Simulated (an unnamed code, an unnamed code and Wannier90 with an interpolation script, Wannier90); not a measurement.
## Settings in Wannier-interpolated G0W0: Te2Pt (1T monolayer)

Wanted: errors and cost of interpolated bands of Te2Pt (1T monolayer) under coarser or faulty settings.

Main program and level: Wannier90 4.0.3; maximally localised Wannier functions from the overlaps of PBE states (plane waves, PAW).

### 1. Starting point

The cell holds 3 atoms: 1 Pt and 2 Te. Its edges and angles: a = 4.027 Å, b = 4.027 Å, c = 28.700 Å, α = 90.0°, β = 90.0°, γ = 120.0°. Vacuum lies along c.

The structure was relaxed with PBE. The structure was generated from a model, not taken from a measurement. The runs that relaxed it are not among those shown. Spin-orbit coupling is left out unless a step names it.

### 2. Wannier model on 12×12×1, by Wannier90

Localised functions give a small Hamiltonian that interpolates between mesh points at no cost.

w.win

```
num_iter = 1200
conv_tol = 1.0e-8
conv_window = 5
dis_num_iter = 4000
dis_conv_tol = 1.0e-8
dis_mix_ratio = 0.7
write_hr = true
use_ws_distance = false
num_print_cycles = 50
! dft wannier90 interface
! projections by site (counted from 0) and shell: 0 5D, 1 5P, 2 5P
! states of the run's bands (counted from 1): 1-29
num_bands = 29
num_wann  = 11
dis_win_min = -11.03
dis_win_max = -0.5
dis_froz_min = -11.03
dis_froz_max = -3.5
guiding_centres = true
shell_list = 2 1

begin unit_cell_cart
Ang
        4.026757332596037                      0.0                      0.0
      -2.0133786662980184        3.487274144903432                      0.0
                      0.0                      0.0                     28.7
end unit_cell_cart

begin atoms_frac
Pt                       0.0                      0.0                      0.5
Te        0.3333333333333333       0.6666666666666666             0.5483293191
Te        0.6666666666666666       0.3333333333333333             0.4516706809
end atoms_frac

mp_grid = 12 12 1

[... the mesh's points ...]
```

The run is started by

```sh
$ OMP_NUM_THREADS=1 mpirun -n 8 wannier90.x w > wannier90.x.log
```

Numbers of over 12 decimals in the logs are rounded to 6 here.

The log of the run:

```text
TEM
                                    ------

                              Lattice Vectors (Ang)
                    a_1     4.026757   0.000000   0.000000
                    a_2    -2.013379   3.487274   0.000000
                    a_3     0.000000   0.000000  28.700000

                   Unit Cell Volume:     403.01707  (Ang^3)

                        Reciprocal-Space Vectors (Ang^-1)
                    b_1     1.560359   0.900873  -0.000000
                    b_2     0.000000   1.801747   0.000000
                    b_3     0.000000  -0.000000   0.218926

 *----------------------------------------------------------------------------*
 |   Site       Fractional Coordinate          Cartesian Coordinate (Ang)     |
 +----------------------------------------------------------------------------+
 | pt   1   0.00000   0.00000   0.50000   |    0.00000   0.00000  14.35000    |
 | te   1   0.33333   0.66667   0.54833   |   -0.00000   2.32485  15.73705    |
 | te   2   0.66667   0.33333   0.45167   |    2.01338   1.16242  12.96295    |
 *----------------------------------------------------------------------------*
                                ------------
                                K-POINT GRID
                                ------------

             Grid size = 12 x 12 x  1      Total points =  144

 *---------------------------------- MAIN ------------------------------------*
 |  Number of Wannier Functions               :                11             |
 |  Number of Objective Wannier Functions     :                11             |
 |  Number of input Bloch states              :                29             |
 |  Output verbosity (1=low, 5=high)          :                 1             |
 |  Timing Level (1=low, 5=high)              :                 1             |
 |  Optimisation (0=memory, 3=speed)          :                 3             |
 |  Length Unit                               :               Ang             |
 |  Post-processing setup (write *.nnkp)      :                 F             |
 |  Using Gamma-only branch of algorithms     :                 F             |
 *----------------------------------------------------------------------------*
 *------------------------------- WANNIERISE ---------------------------------*
 |  Total number of iterations                :              1200             |
 |  Number of CG steps before reset           :                 5             |
 |  Trial step length for line search         :             2.000             |
 |  Convergence tolerence                     :         0.100E-07             |
 |  Convergence window                        :                 5             |
 |  Iterations between writing output         :                50             |
 |  Iterations between backing up to disk     :               100             |
[...]
------------------------------------------------------------------------------
 Cycle:     50
[...]
Sum of centres and spreads (  6.040136, 10.461822,-43.050000 )    24.88043247

     50    -0.332E-06     0.0008467814       24.8804324705       0.24  <-- CONV
        O_D=      0.0152801 O_OD=      1.2339302 O_TOT=     24.8804325 <-- SPRD
 Delta: O_D= -0.1991138E-06 O_OD= -0.1332441E-06 O_TOT= -0.3323579E-06 <-- DLTA
[...]
Cycle:    100
[...]
Delta: O_D= -0.1086127E-06 O_OD= -0.3999066E-08 O_TOT= -0.1126117E-06 <-- DLTA
[...]
Cycle:    300
[...]
Sum of centres and spreads (  6.040136, 10.461822,-71.750000 )    24.88041078

    300    -0.243E-07     0.0002205257       24.8804107763       1.03  <-- CONV
        O_D=      0.0152996 O_OD=      1.2338890 O_TOT=     24.8804108 <-- SPRD
 Delta: O_D=  0.5150539E-07 O_OD= -0.7583464E-07 O_TOT= -0.2432925E-07 <-- DLTA
[...]
Cycle:    350
[...]
Sum of centres and spreads (  6.040136, 10.461822,-71.750000 )    24.88040994

    350    -0.204E-07     0.0001928238       24.8804099363       1.18  <-- CONV
        O_D=      0.0153013 O_OD=      1.2338865 O_TOT=     24.8804099 <-- SPRD
 Delta: O_D=  0.6224007E-07 O_OD= -0.8263497E-07 O_TOT= -0.2039490E-07 <-- DLTA
 ------------------------------------------------------------------------------

             <<<     Delta < 1.000E-08  over  5 iterations     >>>
             <<< Wannierisation convergence criteria satisfied >>>

 Final State
[...]
WF centre and spread    7  (  0.000000,  2.427599,-13.099834 )     3.12255891
  WF centre and spread    8  ( -0.000000,  2.221130,-13.099751 )     3.12342984
[...]
WF centre and spread   10  (  2.013379,  1.059675, 13.099834 )     3.12255891
  WF centre and spread   11  (  2.013379,  1.266144, 13.099751 )     3.12342984
  Sum of centres and spreads (  6.040136, 10.461822, 14.350000 )    24.88040987

         Spreads (Ang^2)       Omega I      =    23.631222142
        ================       Omega D      =     0.015301520
                               Omega OD     =     1.233886204
    Final Spread (Ang^2)       Omega Total  =    24.880409867
 ------------------------------------------------------------------------------

 Writing checkpoint file w.chk... done

 *---------------------------------------------------------------------------*
 |                               PLOTTING                                    |
 *---------------------------------------------------------------------------*

 All done: wannier90 exiting
```

Numbers from this step:

| Item | Value |
| --- | --- |
| gauge-invariant spread | 23.63 Å² |
| diagonal spread | 0.01530 Å² |
| off-diagonal spread | 1.234 Å² |
| total spread | 24.88 Å² |
| disentanglement steps | 58 |
| r.m.s. interpolation error | 3.71e-4 eV |
| r.m.s. error near the gap | 5.74e-4 eV |

Near the gap the model misses directly solved bands by 0.6 meV r.m.s. and by 4 meV at most in the window tested. This tests the starting bands, not the corrections carried with them.

### 3. Wannier model on 12×12×1, by the program's own minimiser

This step: maximally localised Wannier functions, PBE, plane waves, PAW.

input.yaml

```yaml
crystal:
  lattice:
    - [4.0267573326, 0.0, 0.0]
    - [-2.0133786663, 3.4872741449, 0.0]
    - [0.0, 0.0, 28.7]
  atoms:
    - { symbol: Pt, position: [0.0, 0.0, 0.5] }
    - { symbol: Te, position: [0.3333333333, 0.6666666667, 0.5483293191] }
    - { symbol: Te, position: [0.6666666667, 0.3333333333, 0.4516706809] }
  periodic: [true, true, false]
kpoints:
  mp_grid: { grid: [6, 6, 1] }
hamiltonian:
  xc: pbe
scf:
  occupations: { method: fixed }
  n_extra_bands: 197
output:
  wannier:
    kmesh: [12, 12, 1]
    projections: [{ species: Pt, l: d, shell: 5 }, { species: Te, l: p, shell: 5 }]
    minimise: true
    write_hr: true
    seedname: w
    conv_tol: 1.0e-06
    max_iter: 20000
    stability_check: false
    disentanglement:
      window: [-11.03, -0.5]
      frozen_window: [-11.03, -3.5]
      conv_tol: 1.0e-08
```

The run is started by

```sh
$ dft run input.yaml --threads 12 --pin off --max-ram 22118MiB --backend cpu --events-out ev --progress --plain --runs-dir out
```

The log of the run:

```text
scf.n_extra_bands = 197 over 25 filled bands (N_el = 50.0): the run solves 222 bands
Engine: dft, aarch64-unknown-linux-gnu
Pseudopotentials: kind: paw
Pseudopotential: Pt, paw, valence charge 18, recommended cutoff 420 eV (normal), Pt.paw
Pseudopotential: Te, paw, valence charge 16, recommended cutoff 420 eV (normal), Te.paw
Functional definition: PBE
  parameter kappa = 0.804
  parameter beta = 0.066725
  exchange = pbe_x(kappa = kappa, mu = beta*pi^2/3)
  correlation = pbe_c(beta = beta)
Crystal: 3 atoms, lattice volume = 403.017 Å³
Basis set: ecut = 420 eV, 7907 PW (Γ)
Bands: 222, of which v1, the nominal top of the filled ones, is band 25 counted from 1 (24 counted from 0)
Symmetry: 12 space group operations
Space group: P-3m1 (ITA 164), of the structure as read, at distance tolerance 7.4e-5 Å
k-points: 7 of 36
Non-local potential: Pt, projectors of the file, l = 0: 3, l = 1: 2, l = 2: 2, l = 3: 1
Non-local potential: Te, projectors of the file, l = 0: 2, l = 1: 2, l = 2: 2, l = 3: 2
PAW form: soft (Blöchl's): semilocal exchange-correlation on the pseudo side does not see the compensation charge
PAW one-centre angular grid: Pt, 590 points (default); XC on 64 Gauss nodes
PAW one-centre angular grid: Te, 590 points (default); XC on 64 Gauss nodes
Initial density: superposition of atomic densities (neutral atoms: chi_scale 0, normalization atom), corrected by the library's trained network
Initial wavefunctions: pseudopotential atomic-orbital guess
Functional: x = pbe(κ = 0.804, μ = 0.219515), c = pbe(β = 0.066725)
[...]
SCF converged after 7 iterations
Free energy (F): -26484.009208 eV
Harris-Foulkes:  -26484.009208 eV  (|F-HF|=8.56e-9)
Internal energy: -26484.009208 eV  (E = F + TS)
E sigma→0 (E₀):  -26484.009208 eV
Fermi energy:    -4.797298 eV
--- Per-component energies (eV) ---
  E_band       = -1594.183156
  E_kinetic    = 998.423320
  E_local      = -97548.562015  (includes V_loc(G=0)·N_el)
  E_nonlocal   = -421.773884
  E_hartree    = 48468.983338
  E_xc         = -510.147375
  E_vxc        = -510.761763  (∫ρ·V_xc dr)
  E_paw        = -18779.166867  (= ΣΔE_a)
  E_vpaw       = -1049.475698  (= ΣTr[D̂ρ^β])
  E_aug_tail   = -0.000130  (compensation charges beyond the density's cutoff)
  E_ewald      = 41308.234406
  E_smearing   = -0.000000  (= −TS)
  E_closure    = 0.000000  (closes the sum)
  Σ components = -26484.009208   (vs F -26484.009208, Δ=0.00e0)
--- Band table (eV; the first three rows and the last of 7) ---
  k-point 0: bands = [... 21 lower, -6.6658, -5.4093, -4.7973, -4.7973, -2.4654, -2.4654, -0.9799, -0.7028, ... 193 higher]
  k-point 1: bands = [... 21 lower, -7.1721, -5.5232, -5.0937, -5.0358, -3.7994, -2.7484, -0.3405, -0.1986, ... 193 higher]
  k-point 2: bands = [... 21 lower, -7.5765, -6.7061, -6.0555, -5.7019, -3.5852, -2.7870, -1.3629, 0.4395 (0.4389°), ... 193 higher]
  k-point 6: bands = [... 21 lower, -7.8359, -7.2208, -6.4312, -6.4312, -3.6990, -3.6990, -0.3645, 1.8023, ... 193 higher]
  ° read free of the cell's end (the report's vacuum.weakly_bound_levels)
  °? not known for the slab's own: over its row's bound_up_to_ev there, or no deeper under its free states than its continued_xc_part_ev in size
Wannier search: line search 1 of at most 20000: gauge-dependent spread (as the search counts it) 1.5017832 Å², largest recent change 8.8e-2 Å² against conv_tol 1.0e-6 Å², 0 stops escaped
```

Run time: 52 s. Hardware: 12 threads; peak memory 5 GiB.

This step gave:

```yaml
gauge_invariant_spread: 23.63 Å²
diagonal_spread: 0.01527 Å²
off_diagonal_spread: 1.234 Å²
total_spread: 24.88 Å²
least_projectability: 0.6515
localisation_steps: 28
disentanglement_steps: 58
r_m_s_interpolation_error: 3.71e-4 eV
r_m_s_error_near_the_gap: 5.75e-4 eV
```

Near the gap the model misses directly solved bands by 0.6 meV r.m.s. and by 4 meV at most in the window tested. This tests the starting bands, not the corrections carried with them.

Frozen up to 1.30 eV; above it the model need not follow the bands. Electronic bands along the path, in eV, zero at the valence-band top; v1 is the highest filled band, c1 the lowest empty one:

```tsv
point	v4	v3	v2	v1	c1	c2
Γ	-1.87	-0.61	0.00	0.00	2.33	2.33
halfway	-2.68	-1.24	-0.72	-0.41	0.82	1.98
M	-2.86	-2.53	-2.04	-1.58	1.71	2.08
halfway	-2.93	-2.75	-1.58	-1.54	1.23	1.55
K	-3.04	-2.42	-1.63	-1.63	1.10	1.10
halfway	-2.80	-1.34	-1.32	-0.29	1.06	1.33
Γ	-1.87	-0.61	0.00	0.00	2.33	2.33
```

The same for Kohn-Sham, solved directly:

```tsv
point	v4	v3	v2	v1	c1	c2
Γ	-1.87	-0.61	0.00	0.00	2.33	2.33
M	-2.86	-2.53	-2.04	-1.58	1.68	2.08
K	-3.04	-2.42	-1.63	-1.63	1.10	1.10
Γ	-1.87	-0.61	0.00	0.00	2.33	2.33
```

### 4. Wannier model on 6×6×1, by Wannier90

This step: maximally localised Wannier functions from the overlaps of PBE states (plane waves, PAW).

w.win, as its differences from that of step 2:

```diff
@@ -19,3 +19,2 @@
 guiding_centres = true
-shell_list = 2 1
 
@@ -34,3 +33,3 @@
 
-mp_grid = 12 12 1
+mp_grid = 6 6 1
```

The run is started by

```sh
$ OMP_NUM_THREADS=1 mpirun -n 8 wannier90.x w > wannier90.x.log
```

The log of the run:

```text
[banner, memory and clock lines left out]
TEM
                                    ------

                              Lattice Vectors (Ang)
                    a_1     4.026757   0.000000   0.000000
                    a_2    -2.013379   3.487274   0.000000
                    a_3     0.000000   0.000000  28.700000

                   Unit Cell Volume:     403.01707  (Ang^3)

                        Reciprocal-Space Vectors (Ang^-1)
                    b_1     1.560359   0.900873  -0.000000
                    b_2     0.000000   1.801747   0.000000
                    b_3     0.000000  -0.000000   0.218926

 *----------------------------------------------------------------------------*
 |   Site       Fractional Coordinate          Cartesian Coordinate (Ang)     |
 +----------------------------------------------------------------------------+
 | pt   1   0.00000   0.00000   0.50000   |    0.00000   0.00000  14.35000    |
 | te   1   0.33333   0.66667   0.54833   |   -0.00000   2.32485  15.73705    |
 | te   2   0.66667   0.33333   0.45167   |    2.01338   1.16242  12.96295    |
 *----------------------------------------------------------------------------*
                                ------------
                                K-POINT GRID
                                ------------

             Grid size =  6 x  6 x  1      Total points =   36

 *---------------------------------- MAIN ------------------------------------*
 |  Number of Wannier Functions               :                11             |
 |  Number of Objective Wannier Functions     :                11             |
 |  Number of input Bloch states              :                29             |
 |  Output verbosity (1=low, 5=high)          :                 1             |
[...]
1200    -0.597E-07     0.0003593705       23.6221743875       1.16  <-- CONV
        O_D=      0.0158479 O_OD=      1.2965564 O_TOT=     23.6221744 <-- SPRD
 Delta: O_D=  0.4906116E-08 O_OD= -0.6457743E-07 O_TOT= -0.5967131E-07 <-- DLTA
 Final State
[...]
WF centre and spread    7  (  0.000000,  2.421720,-13.098281 )     2.90457402
  WF centre and spread    8  ( -0.000000,  2.225227,-13.098161 )     2.90659704
[...]
WF centre and spread   10  (  2.013379,  1.065554, 13.098281 )     2.90457402
  WF centre and spread   11  (  2.013379,  1.262047, 13.098161 )     2.90659704
  Sum of centres and spreads (  6.040136, 10.461822,-71.750000 )    23.62217439

         Spreads (Ang^2)       Omega I      =    22.309770062
        ================       Omega D      =     0.015847902
                               Omega OD     =     1.296556424
    Final Spread (Ang^2)       Omega Total  =    23.622174388

 Writing checkpoint file w.chk... done

 *---------------------------------------------------------------------------*
 |                               PLOTTING                                    |
 *---------------------------------------------------------------------------*

 All done: wannier90 exiting
```

Frozen up to 1.30 eV; above it the model need not follow the bands. The electronic bands at the labelled points (eV, zero at the valence-band top; v1 is the highest filled band, c1 the lowest empty one):

```tsv
point	v4	v3	v2	v1	c1	c2
Γ	-1.87	-0.61	0.00	0.00	2.33	2.33
halfway	-2.68	-1.25	-0.73	-0.43	0.79	1.98
M	-2.86	-2.53	-2.04	-1.58	1.71	2.08
halfway	-2.92	-2.75	-1.57	-1.55	1.24	1.56
K	-3.04	-2.42	-1.63	-1.63	1.10	1.10
halfway	-2.80	-1.34	-1.32	-0.29	1.06	1.33
Γ	-1.87	-0.61	0.00	0.00	2.33	2.33
```

The same for Kohn-Sham, solved directly:

```tsv
point	v4	v3	v2	v1	c1	c2
Γ	-1.87	-0.61	0.00	0.00	2.33	2.33
M	-2.86	-2.53	-2.04	-1.58	1.68	2.08
K	-3.04	-2.42	-1.63	-1.63	1.10	1.10
Γ	-1.87	-0.61	0.00	0.00	2.33	2.33
```

The loop ended before it converged.

[end of part 1 of 2]

[Paths, hosts, dates, memory and timing lines, banners, echoed tables and standing remarks are left out of the program output.]

[Logs are printed without paths, hosts, clocks, repeated set-up lines and the standing remarks that a program may print on its own settings, such as how far it seeks lower states.]

[Runs of the session that timed out or met a known fault of the program may be left out.]

[Hosts, paths, dates, database ids (printed as entryN), source tags and the programs' standing remarks are cut or masked in the printed files.]
